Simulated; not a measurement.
# Electron–phonon scattering in TiZnNi in the AlB2 type

Question: is the lattice of TiZnNi in the AlB2 type stable, and if so, what are its coupling constant and resistivity?

Method: DFT PBE, scalar-relativistic, plane waves, PAW; PAW set soft_1.

The structure was built from a prototype and need not be the compound's stable phase.

## Step 1: The structure

Symmetry: P-6m2, No. 187, hexagonal system. The conventional cell has a = 3.635 Å, b = 3.635 Å, c = 3.817 Å, α = 90.00°, β = 90.00°, γ = 120.00°. Nearest to Ti lie 6 Ni at 2.84 Å and 6 Zn at 2.84 Å. Zn has 3 Ni at 2.10 Å and 6 Ti at 2.84 Å nearest. Ni has 3 Zn at 2.10 Å and 6 Ti at 2.84 Å nearest. Farther neighbours are not listed.

As a file:

```cif
data_structure
_symmetry_space_group_name_H-M 'P-6m2'
_symmetry_Int_Tables_number 187
_cell_length_a 3.6352
_cell_length_b 3.6352
_cell_length_c 3.8170
_cell_angle_alpha 90.000
_cell_angle_beta 90.000
_cell_angle_gamma 120.000
_cell_volume 43.68
loop_
_atom_site_label
_atom_site_type_symbol
_atom_site_symmetry_multiplicity
_atom_site_Wyckoff_symbol
_atom_site_fract_x
_atom_site_fract_y
_atom_site_fract_z
_atom_site_occupancy
Ti1 Ti 1 a 0.00000 0.00000 0.00000 1
Zn1 Zn 1 d 0.33333 0.66667 0.50000 1
Ni1 Ni 1 f 0.66667 0.33333 0.50000 1
```

## Step 2: Rough relaxation

The start is far from rest, so a relaxation with loose thresholds does the first part.

The input, input.yaml:

```yaml
crystal:
  lattice:
    - [3.63521, 0.0, 0.0]
    - [-1.8176, 3.14818, 0.0]
    - [0.0, 0.0, 3.81697]
  atoms:
    - { symbol: Ti, position: [0.0, 0.0, 0.0] }
    - { symbol: Zn, position: [0.33333333, 0.66666667, 0.5] }
    - { symbol: Ni, position: [0.66666667, 0.33333333, 0.5] }
kpoints:
  mp_grid: { grid: [6, 6, 6] }
hamiltonian:
  xc: pbe
  pseudopotentials: { kind: paw, paw: { folder: soft_1 } }
scf:
  occupations: { method: gaussian, width: 0.1 }
output:
  forces: true
  stress: true
  eigenvalues: true
relax:
  adjacent_minimum: "off"
  f_tol: 0.05
  max_steps: 80
  cell: { stress_tol: 0.5 }
```

Command:

```sh
dft run input.yaml --threads 4 --pin off --max-ram 12288MiB --backend cpu --events-out ev --progress --plain --runs-dir out
```

Numbers of over 12 decimals in the logs are rounded to 6 here.

The log of the run:

```text
The last accepted step is kept in <dir> (removed where the run ends without a failure and the disk answers)
Engine: dft, x86_64-unknown-linux-gnu
Pseudopotentials: kind: paw
Pseudopotential: Ti, paw, valence charge 12, recommended cutoff 420 eV (normal), soft_1/Ti.paw
Pseudopotential: Zn, paw, valence charge 12, recommended cutoff 420 eV (normal), soft_1/Zn.paw
Pseudopotential: Ni, paw, valence charge 18, recommended cutoff 420 eV (normal), soft_1/Ni.paw
Functional definition: PBE
  parameter kappa = 0.804
  parameter beta = 0.066725
  exchange = pbe_x(kappa = kappa, mu = beta*pi^2/3)
  correlation = pbe_c(beta = beta)
Crystal: 3 atoms, lattice volume = 43.683 Å³
Basis set: ecut = 420 eV, 841 PW (Γ), exchange–correlation on 50×50×54 points (8 copies of the dense FFT grid, shifted against one another)
Bands: 26, of which v1, the nominal top of the filled ones, is band 21 counted from 1 (20 counted from 0)
Symmetry: 12 space group operations
Space group: P-6m2 (ITA 187), of the structure as read, at distance tolerance 3.5e-5 Å
k-points: 28 of 216 (time reversal used)
Non-local potential: Ti, projectors of the file, l = 0: 3, l = 1: 2, l = 2: 3, l = 3: 1
Non-local potential: Zn, projectors of the file, l = 0: 2, l = 1: 2, l = 2: 3, l = 3: 1
Non-local potential: Ni, projectors of the file, l = 0: 3, l = 1: 2, l = 2: 3, l = 3: 1
PAW form: soft (Blöchl's): semilocal exchange-correlation on the pseudo side does not see the compensation charge
PAW one-centre angular grid: Ti, 590 points (default); XC on 64 Gauss nodes
PAW one-centre angular grid: Zn, 590 points (default); XC on 64 Gauss nodes
PAW one-centre angular grid: Ni, 590 points (default); XC on 64 Gauss nodes
Initial density: superposition of atomic densities (chi_scale 0.1, normalization cell, long waves kept (reshape's long-wave potential 0.00 eV rms))
Initial wavefunctions: pseudopotential atomic-orbital guess
Functional: x = pbe(κ = 0.804, μ = 0.219515), c = pbe(β = 0.066725)
SCF iter   1: F=—  HF=-11658.133827 eV  |F-HF|=—  |Δ(HF+E_count)|=         —  Δρ=1.02e-1  dr2=5.23e0  ethr=3.10e-3  ⟨swp⟩=5.3  Hψ=3170  notcnv=0
preconditioner: auto → Kerker (q_TF=auto, 2.710 Å⁻¹)  [metal: Δε(μ)=0.103 eV  Ē_g=5.933 eV  σ=0.100 eV  W_gap=0.45  n_scr=20 (ndim 8)  ℏωp=28.6 eV  f_vac=0.000  D(μ)=1.67/eV (n_scr^D=20)]
SCF iter   2: F=—  HF=-11657.562753 eV  |F-HF|=—  |Δ(HF+E_count)|=   5.71e-1  Δρ=3.78e-2  dr2=1.08e0  ethr=3.10e-3  ⟨swp⟩=2.0  Hψ=1439  notcnv=0  defer=10
SCF iter   3: F=—  HF=-11657.412712 eV  |F-HF|=—  |Δ(HF+E_count)|=   1.50e-1  Δρ=2.00e-2  dr2=2.36e-1  ethr=2.57e-3  ⟨swp⟩=2.2  Hψ=1136  notcnv=0  defer=7
SCF iter   4: F=—  HF=-11657.370208 eV  |F-HF|=—  |Δ(HF+E_count)|=   4.25e-2  Δρ=8.90e-3  dr2=2.03e-2  ethr=5.63e-4  ⟨swp⟩=2.0  Hψ=1218  notcnv=0  defer=7
SCF iter   5: F=—  HF=-11657.373792 eV  |F-HF|=—  |Δ(HF+E_count)|=   3.58e-3  Δρ=4.75e-3  dr2=1.41e-2  ethr=4.84e-5  ⟨swp⟩=3.1  Hψ=1669  notcnv=0  defer=4
SCF iter   6: F=—  HF=-11657.372898 eV  |F-HF|=—  |Δ(HF+E_count)|=   8.94e-4  Δρ=1.75e-3  dr2=2.20e-3  ethr=3.37e-5  ⟨swp⟩=1.0  Hψ=725  notcnv=0  defer=4
SCF iter   7: F=—  HF=-11657.372701 eV  |F-HF|=—  |Δ(HF+E_count)|=   1.98e-4  Δρ=1.17e-3  dr2=6.97e-4  ethr=5.25e-6  ⟨swp⟩=1.2  Hψ=734  notcnv=0  defer=4
SCF iter   8: F=—  HF=-11657.372657 eV  |F-HF|=—  |Δ(HF+E_count)|=   4.31e-5  Δρ=2.23e-4  dr2=3.01e-5  ethr=1.66e-6  ⟨swp⟩=1.0  Hψ=724  notcnv=0  defer=4
SCF iter   9: F=—  HF=-11657.372630 eV  |F-HF|=—  |Δ(HF+E_count)|=   2.74e-5  Δρ=1.39e-4  dr2=1.02e-5  ethr=7.16e-8  ⟨swp⟩=2.1  Hψ=968  notcnv=0  defer=4
SCF iter  10: F=—  HF=-11657.372629 eV  |F-HF|=—  |Δ(HF+E_count)|=   8.14e-7  Δρ=3.43e-5  dr2=4.51e-7  ethr=2.43e-8  ⟨swp⟩=1.3  Hψ=743  notcnv=0  defer=4
SCF iter  11: F=-11657.372629 eV  HF=-11657.372629 eV  |F-HF|=3.00e-8  |Δ(HF+E_count)|=   7.83e-8  Δρ=9.88e-6  dr2=3.19e-8  ethr=2.38e-10  ⟨swp⟩=6.6  Hψ=3327  notcnv=0
SCF 1 converged in 11 iterations: F = -11657.372629 eV  dr2 = 3.19e-8
  greatest PAW one-centre occupation: 1.001 electrons in one spin orbital (limit 2), on the Ni atom at site 2 (counted from 0), in its partial waves of l = 1
relax step   1: F+E_penalty+E_count = -11657.37262907 eV  Δ(F+E_penalty+E_count) = +0.000e0 eV  max|allowed force component| = 5.860e-17 eV/Å  Δτ_max = 0.0000 Å  P = +14.232 GPa  Ω = 43.683 Å³  (11 SCF iters, dr2 threshold 1.00e-7 eV, accepted)
Crystal: 3 atoms, lattice volume = 44.800 Å³
Basis set: ecut = 420 eV, 877 PW (Γ), exchange–correlation on 50×50×54 points (8 copies of the dense FFT grid, shifted against one another)
Initial density: handed on by an earlier stage of this run
Initial wavefunctions: those handed on with the density
iter 1 solved again at ethr=1.50e-4 eV; its pass at ethr=3.10e-3 eV (dr2=6.32e-2 eV) is discarded
SCF iter   1: F=—  HF=-11658.008219 eV  |F-HF|=—  |Δ(HF+E_count)|=         —  Δρ=1.23e-2  dr2=6.38e-2  ethr=1.50e-4  ⟨swp⟩=2.0  Hψ=5017  notcnv=0
preconditioner: auto → Kerker (q_TF=auto, 2.699 Å⁻¹)  [metal: Δε(μ)=0.008 eV  Ē_g=5.811 eV  σ=0.100 eV  W_gap=0.04  n_scr=20 (ndim 8)  ℏωp=28.3 eV  f_vac=0.000  D(μ)=3.45/eV (n_scr^D=28)]
SCF iter   2: F=—  HF=-11658.003339 eV  |F-HF|=—  |Δ(HF+E_count)|=   4.88e-3  Δρ=5.51e-3  dr2=1.77e-2  ethr=1.50e-4  ⟨swp⟩=1.2  Hψ=741  notcnv=0
SCF iter   3: F=—  HF=-11658.001323 eV  |F-HF|=—  |Δ(HF+E_count)|=   2.02e-3  Δρ=1.19e-3  dr2=1.28e-3  ethr=4.22e-5  ⟨swp⟩=2.4  Hψ=1023  notcnv=0
SCF iter   4: F=—  HF=-11658.001175 eV  |F-HF|=—  |Δ(HF+E_count)|=   1.48e-4  Δρ=1.04e-3  dr2=3.47e-4  ethr=3.06e-6  ⟨swp⟩=2.0  Hψ=1095  notcnv=0
SCF iter   5: F=—  HF=-11658.001121 eV  |F-HF|=—  |Δ(HF+E_count)|=   5.43e-5  Δρ=7.83e-4  dr2=1.49e-4  ethr=8.25e-7  ⟨swp⟩=2.2  Hψ=1116  notcnv=0
SCF iter   6: F=—  HF=-11658.001091 eV  |F-HF|=—  |Δ(HF+E_count)|=   3.01e-5  Δρ=1.71e-4  dr2=9.49e-6  ethr=3.56e-7  ⟨swp⟩=2.1  Hψ=1024  notcnv=0
SCF iter   7: F=—  HF=-11658.001092 eV  |F-HF|=—  |Δ(HF+E_count)|=   1.75e-6  Δρ=4.71e-5  dr2=7.81e-7  ethr=2.26e-8  ⟨swp⟩=2.0  Hψ=1071  notcnv=0
SCF iter   8: F=—  HF=-11658.001092 eV  |F-HF|=—  |Δ(HF+E_count)|=   3.75e-8  Δρ=3.57e-5  dr2=3.67e-7  ethr=7.14e-10  ⟨swp⟩=7.0  Hψ=3675  notcnv=0
SCF iter   9: F=-11658.001092 eV  HF=-11658.001092 eV  |F-HF|=1.33e-8  |Δ(HF+E_count)|=   6.81e-9  Δρ=8.15e-6  dr2=1.61e-8  ethr=7.14e-10  ⟨swp⟩=5.1  Hψ=2863  notcnv=0
SCF 2 converged in 9 iterations: F = -11658.001092 eV  dr2 = 1.61e-8
  greatest PAW one-centre occupation: 1.000 electrons in one spin orbital (limit 2), on the Ni atom at site 2 (counted from 0), in its partial waves of l = 1
[...]
relax step   5: F+E_penalty+E_count = -11658.93435469 eV  Δ(F+E_penalty+E_count) = -2.358e-1 eV  max|allowed force component| = 8.327e-17 eV/Å  Δτ_max = 0.0000 Å  P = +0.890 GPa  Ω = 42.621 Å³  energy of the carried Pulay correction = +3.736e-4 eV  (7 SCF iters, dr2 threshold 3.00e-7 eV, accepted)
relax step   6: F+E_penalty+E_count = -11659.12051933 eV  Δ(F+E_penalty+E_count) = -1.862e-1 eV  max|allowed force component| = 1.658e-17 eV/Å  Δτ_max = 0.0000 Å  P = +0.812 GPa  Ω = 41.466 Å³  energy of the carried Pulay correction = +9.185e-4 eV  (7 SCF iters, dr2 threshold 3.00e-7 eV, accepted)
relax step   7: F+E_penalty+E_count = -11659.23866474 eV  Δ(F+E_penalty+E_count) = -1.181e-1 eV  max|allowed force component| = 8.943e-17 eV/Å  Δτ_max = 0.0000 Å  P = +1.933 GPa  Ω = 40.169 Å³  energy of the carried Pulay correction = +1.554e-3 eV  (8 SCF iters, dr2 threshold 3.00e-7 eV, accepted)
relax step   8: F+E_penalty+E_count = -11659.24053726 eV  Δ(F+E_penalty+E_count) = -1.873e-3 eV  max|allowed force component| = 7.556e-17 eV/Å  Δτ_max = 0.0000 Å  P = +0.088 GPa  Ω = 40.067 Å³  energy of the carried Pulay correction = +1.586e-3 eV  (6 SCF iters, dr2 threshold 3.00e-7 eV, accepted)
relax step   9: F+E_penalty+E_count = -11659.25184384 eV  Δ(F+E_penalty+E_count) = -1.131e-2 eV  max|allowed force component| = 8.018e-17 eV/Å  Δτ_max = 0.0000 Å  P = -1.148 GPa  Ω = 40.680 Å³  energy of the carried Pulay correction = +1.279e-3 eV  (6 SCF iters, dr2 threshold 3.00e-7 eV, accepted)
relax step  10: F+E_penalty+E_count = -11659.25331714 eV  Δ(F+E_penalty+E_count) = -1.473e-3 eV  max|allowed force component| = 6.476e-17 eV/Å  Δτ_max = 0.0000 Å  P = -0.010 GPa  Ω = 40.354 Å³  energy of the carried Pulay correction = +1.446e-3 eV  (6 SCF iters, dr2 threshold 3.00e-7 eV, accepted)
relax step  11: F+E_penalty+E_count = -11659.29829808 eV  Δ(F+E_penalty+E_count) = -4.498e-2 eV  max|allowed force component| = 6.322e-17 eV/Å  Δτ_max = 0.0000 Å  P = +1.995 GPa  Ω = 40.354 Å³  stress off target by 2.98e0 GPa  SCF on the basis re-selected at this cell (its energy is not comparable with the rows above)  (7 SCF iters)
relax step  12: F+E_penalty+E_count = -11659.30431378 eV  Δ(F+E_penalty+E_count) = -6.016e-3 eV  max|allowed force component| = 1.156e-16 eV/Å  Δτ_max = 0.0000 Å  P = +0.410 GPa  Ω = 40.741 Å³  energy of the carried Pulay correction = -2.186e-4 eV  (6 SCF iters, dr2 threshold 3.00e-7 eV, accepted)
relax step  13: F+E_penalty+E_count = -11659.30453348 eV  Δ(F+E_penalty+E_count) = -2.197e-4 eV  max|allowed force component| = 1.049e-16 eV/Å  Δτ_max = 0.0000 Å  P = +0.017 GPa  Ω = 40.842 Å³  energy of the carried Pulay correction = -2.755e-4 eV  (6 SCF iters, dr2 threshold 3.00e-7 eV, accepted)
iter 1 solved again at ethr=1.12e-6 eV; its pass at ethr=3.10e-3 eV (dr2=4.70e-4 eV) is discarded
SCF iter   1: F=—  HF=-11659.304608 eV  |F-HF|=—  |Δ(HF+E_count)|=         —  Δρ=4.03e-4  dr2=1.53e-6  ethr=1.12e-6  ⟨swp⟩=2.5  Hψ=4609  notcnv=0
eigensolver tolerance schedule: the retry pair's looser diagonalisation over-reported the residual by 305.61 of it (diagonalisation noise at 0.12 of the residual, at the tolerance the schedule requests for it); recorded, not acted on — ethr = c·dr2/N_el stays at c = 1.0e-1
preconditioner: auto → none  [metal: Δε(μ)=0.044 eV  Ē_g=6.274 eV  σ=0.100 eV  W_gap=0.24  n_scr=8 (ndim 8)  ℏωp=29.6 eV  f_vac=0.000  D(μ)=2.29/eV (n_scr^D=26)]
SCF iter   2: F=—  HF=-11659.304750 eV  |F-HF|=—  |Δ(HF+E_count)|=   1.42e-4  Δρ=2.03e-4  dr2=5.27e-7  ethr=3.65e-9  ⟨swp⟩=2.0  Hψ=1285  notcnv=0
SCF iter   3: F=—  HF=-11659.304787 eV  |F-HF|=—  |Δ(HF+E_count)|=   3.67e-5  Δρ=3.67e-5  dr2=2.59e-7  ethr=1.25e-9  ⟨swp⟩=2.0  Hψ=960  notcnv=0
iter 4 did not close the SCF: its close was put off for the readings that it lacked (scf_convergence_deferred on its scf_iter line)
SCF iter   4: F=-11659.304787 eV  HF=-11659.304787 eV  |F-HF|=1.64e-8  |Δ(HF+E_count)|=   1.56e-7  Δρ=4.69e-6  dr2=1.62e-9  ethr=6.17e-10  ⟨swp⟩=2.0  Hψ=899  notcnv=0
iter 5 did not close the SCF: its close was put off for the readings that it lacked (scf_convergence_deferred on its scf_iter line)
SCF iter   5: F=-11659.304787 eV  HF=-11659.304787 eV  |F-HF|=9.48e-10  |Δ(HF+E_count)|=   1.62e-8  Δρ=1.29e-6  dr2=1.55e-10  ethr=3.86e-12  ⟨swp⟩=2.0  Hψ=1042  notcnv=0
SCF iter   6: F=-11659.304787 eV  HF=-11659.304787 eV  |F-HF|=1.82e-11  |Δ(HF+E_count)|=   1.05e-9  Δρ=2.30e-7  dr2=2.57e-11  ethr=1.00e-12  ⟨swp⟩=2.4  Hψ=2220  notcnv=0
SCF 14 converged in 6 iterations: F = -11659.304787 eV  dr2 = 2.57e-11
relax step  14: F+E_penalty+E_count = -11659.30478678 eV  Δ(F+E_penalty+E_count) = -2.533e-4 eV  max|allowed force component| = 1.110e-16 eV/Å  Δτ_max = 0.0000 Å  P = +0.012 GPa  Ω = 40.842 Å³  stress off target by 1.26e-2 GPa  SCF on the basis re-selected at this cell (its energy is not comparable with the rows above)  (6 SCF iters)
basis re-selected at this cell: Δ(F+E_penalty+E_count) = -2.533e-4 eV, ΔP = -0.005 GPa vs the last step (what re-selecting the basis moved, of the pressure what is left beyond the Pulay correction that the steps carried, after the strain that the cell walked since its last selection, with what the two solves' SCF thresholds leave and, on support functions, any second-order correction that the steps lacked; it is no m [...]
SCF converged after 6 iterations
Free energy (F): -11659.304787 eV
Harris-Foulkes:  -11659.304787 eV  (|F-HF|=1.82e-11)
Internal energy: -11659.293311 eV  (E = F + TS)
E sigma→0 (E₀):  -11659.299049 eV
Entropy (-TS):   -0.011475 eV (-3.825 meV/atom)
Fermi energy:    14.411831 eV
--- Per-component energies (eV) ---
  E_band       = -402.325274
  E_kinetic    = 770.449563
  E_local      = -5759.161999  (includes V_loc(G=0)·N_el)
  E_nonlocal   = 756.022255
  E_hartree    = 2680.512326
  E_xc         = -309.249319
  E_vxc        = -344.522521  (∫ρ·V_xc dr)
  E_paw        = -4592.380127  (= ΣΔE_a)
  E_vpaw       = -1186.138056  (= ΣTr[D̂ρ^β])
  E_aug_tail   = 0.000594  (compensation charges beyond the density's cutoff)
  E_ewald      = -5205.486605
  E_smearing   = -0.011475  (= −TS)
  E_closure    = -0.000000  (closes the sum)
  Σ components = -11659.304787   (vs F -11659.304787, Δ=0.00e0)
--- Forces (eV/Å), atoms counted from 1 ---
  atom   1  Ti    -0.00000000     0.00000000    -0.00000000
  atom   2  Zn    -0.00000000    -0.00000000     0.00000000
  atom   3  Ni     0.00000000     0.00000000    -0.00000000
  max |Σ_I F_I| component: 5.55e-17 eV/Å
--- Stress (GPa, compression-positive) ---
        0.012595       0.000000      -0.000000
        0.000000       0.012595       0.000000
       -0.000000       0.000000       0.012241
  P = ⅓ Tr σ = 0.0125 GPa (0.125 kbar)
--- Band table (eV; the first three rows and the last of 28) ---
  k-point 0: bands = [... 17 lower, 13.3413, 13.3413, 13.5369, 13.5369, 13.6417, 17.1496, 17.1496, 18.7750, ... 1 higher]
  k-point 1: bands = [... 17 lower, 12.7811, 12.7811, 14.3076, 14.3076, 14.3685, 16.2506, 16.2506, 19.0476, ... 1 higher]
  k-point 2: bands = [... 17 lower, 12.2588, 12.5313, 15.2174, 15.2174, 15.3462, 15.5871, 15.5871, 19.1343, ... 1 higher]
  k-point 27: bands = [... 17 lower, 12.6815, 12.9193, 14.0451, 14.4770, 14.5086, 15.5384, 17.1857, 17.7383, ... 1 higher]
--- Relaxed structure (12 steps of the walk, 12 accepted, 2 SCFs on fresh bases) ---
  F+E_penalty+E_count = -11659.30478678 eV   max|allowed force component| = 1.110e-16 eV/Å   (the final SCF, on the basis selected at the relaxed cell)
  cell:  # Å, volume = 40.8418 Å³
    - [4.223057, -3.3535678434542645e-6, 0.0]
    - [-2.111526, 3.657276, 0.0]
    - [0.0, 0.0, 2.644360]
  atoms:
    - { symbol: Ti, position: [0, 0, 0.0] }
    - { symbol: Zn, position: [0.333333, 0.666667, 0.5] }
    - { symbol: Ni, position: [0.666667, 0.333333, 0.5] }
```

The job ended after 24 s (4 threads of Intel Xeon at 2.60GHz (Ice Lake), shared host; peak memory 0.47 GiB; 87 s of CPU time).

This run has no spin polarisation, although Ni can carry a moment.

Relaxation path:

```csv
step,energy less that of the first step (eV),largest force component (eV/Å),pressure (GPa),volume (Å³)
1,0.0000,0.0000,14.23,43.68
2,-0.6285,0.0000,5.12,44.80
3,-1.0179,0.0000,2.01,44.53
4,-1.3259,0.0000,0.90,43.71
5,-1.5617,0.0000,0.89,42.62
6,-1.7479,0.0000,0.81,41.47
7,-1.8660,0.0000,1.93,40.17
8,-1.8679,0.0000,0.09,40.07
9,-1.8792,0.0000,-1.15,40.68
10,-1.8807,0.0000,-0.01,40.35
11*,-1.9257,0.0000,1.99,40.35
12,-1.9317,0.0000,0.41,40.74
13,-1.9319,0.0000,0.02,40.84
14*,-1.9322,0.0000,0.01,40.84
```

Relaxation steps marked * repeat the geometry before them on a plane-wave basis chosen anew for their cell, so energy and pressure can jump there.

Forces are held to the 12 operations that the run works with; a distortion that breaks them can't arise in this run.

```csv
cell as run,before,after,change
a (Å),3.635,4.223,+16.2 %
b (Å),3.635,4.223,+16.2 %
c (Å),3.817,2.644,-30.7 %
volume (Å³/atom),14.56,13.61,-6.5 %
```

The relaxed structure:

```cif
data_structure
_symmetry_space_group_name_H-M 'P 1'
_symmetry_Int_Tables_number 1
_cell_length_a 4.2231
_cell_length_b 4.2231
_cell_length_c 2.6444
_cell_angle_alpha 90.000
_cell_angle_beta 90.000
_cell_angle_gamma 120.000
_cell_volume 40.84
loop_
_atom_site_label
_atom_site_type_symbol
_atom_site_fract_x
_atom_site_fract_y
_atom_site_fract_z
_atom_site_occupancy
Ti1 Ti 0.00000 0.00000 0.00000 1
Zn2 Zn 0.33333 0.66667 0.50000 1
Ni3 Ni 0.66667 0.33333 0.50000 1
```

This step gave:

```yaml
pressure: 0.01248 GPa
volume_per_atom: 13.61 Å³/atom
metallic_on_mesh: yes
gap_on_the_k_mesh: 0 eV
```

The largest force is now zero by symmetry and the largest stress component 0.013 GPa.

## Step 3: Relaxing cell and atoms

The structure is brought to rest under this functional.

input.yaml, the sections that differ from step 2:

```yaml
crystal:
  lattice:
    - [4.2230569079, -3.3536e-06, 0.0]
    - [-2.1115255497, 3.6572762407, 0.0]
    - [0.0, 0.0, 2.6443602761]
  atoms:
    - { symbol: Ti, position: [0.0, 0.0, 0.0] }
    - { symbol: Zn, position: [0.3333333333, 0.6666666667, 0.5] }
    - { symbol: Ni, position: [0.6666666667, 0.3333333333, 0.5] }
kpoints:
  mp_grid: { grid: [9, 9, 12] }
relax:
  adjacent_minimum: "off"
  f_tol: 0.005
  max_steps: 80
  cell: { stress_tol: 0.05 }
# hamiltonian, scf, output: as in step 2
```

The log of the run:

```text
[the first part of the log is left out]
  E_vxc        = -344.566520  (∫ρ·V_xc dr)
  E_paw        = -4592.457902  (= ΣΔE_a)
  E_vpaw       = -1186.258686  (= ΣTr[D̂ρ^β])
  E_aug_tail   = 0.000567  (compensation charges beyond the density's cutoff)
  E_ewald      = -5209.205604
  E_smearing   = -0.011948  (= −TS)
  E_closure    = -0.000000  (closes the sum)
  Σ components = -11659.316060   (vs F -11659.316060, Δ=0.00e0)
[...]
--- Stress (GPa, compression-positive) ---
       -0.043604       0.000000      -0.000000
        0.000000      -0.043604       0.000000
       -0.000000       0.000000       0.017596
  P = ⅓ Tr σ = -0.0232 GPa (-0.232 kbar)
--- Band table (eV; the first three rows and the last of 84) ---
[...]
--- Relaxed structure (3 steps of the walk, 3 accepted, 1 SCFs on fresh bases) ---
[...]
cell:  # Å, volume = 40.7643 Å³
    - [4.233407, -3.3617887555463927e-6, 0.0]
    - [-2.116701, 3.666240, 0.0]
    - [0.0, 0.0, 2.626453]
  atoms:
    - { symbol: Ti, position: [0, 0, 0.0] }
    - { symbol: Zn, position: [0.333333, 0.666667, 0.5] }
    - { symbol: Ni, position: [0.666667, 0.333333, 0.5] }
```

Run time: 13 s. Hardware: 4 threads; peak memory 0.56 GiB.

Step by step:

```csv
step,energy less that of the first step (eV),largest force component (eV/Å),pressure (GPa),volume (Å³)
1,0.0000,0.0000,-0.09,40.84
2,-0.0008,0.0000,-0.01,40.79
3,-0.0011,0.0000,-0.02,40.76
4,-0.0011,0.0000,-0.02,40.76
```

The log counts 1 steps on a newly chosen plane-wave basis, not all of them marked here; energy and pressure can jump at such steps.

```csv
"conventional cell, symmetrised",before,after,change
a (Å),4.223,4.233,+0.2 %
b (Å),4.223,4.233,+0.2 %
c (Å),2.644,2.626,-0.7 %
volume (Å³/atom),13.61,13.59,-0.2 %
```

The relaxed structure:

```xyz
3
Lattice="4.2334 0.0000 0.0000 -2.1167 3.6662 0.0000 0.0000 0.0000 2.6265" Properties=species:S:1:pos:R:3 pbc="T T T"
Ti    0.0000    0.0000    0.0000
Zn    0.0000    2.4442    1.3132
Ni    2.1167    1.2221    1.3132
```

Numbers from this step:

```
pressure        : -0.02320 GPa
volume per atom : 13.59 Å³/atom
```

The largest force is now zero by symmetry and the largest stress component 0.044 GPa.

(Part 1 of 4 ends here.)

[Logs are printed without paths, hosts, clocks, repeated set-up lines and the standing remarks that a program may print on its own settings, such as how far it seeks lower states.]

[Hosts, paths, dates, database ids (printed as entryN), source tags and the programs' standing remarks are cut or masked in the printed files.]
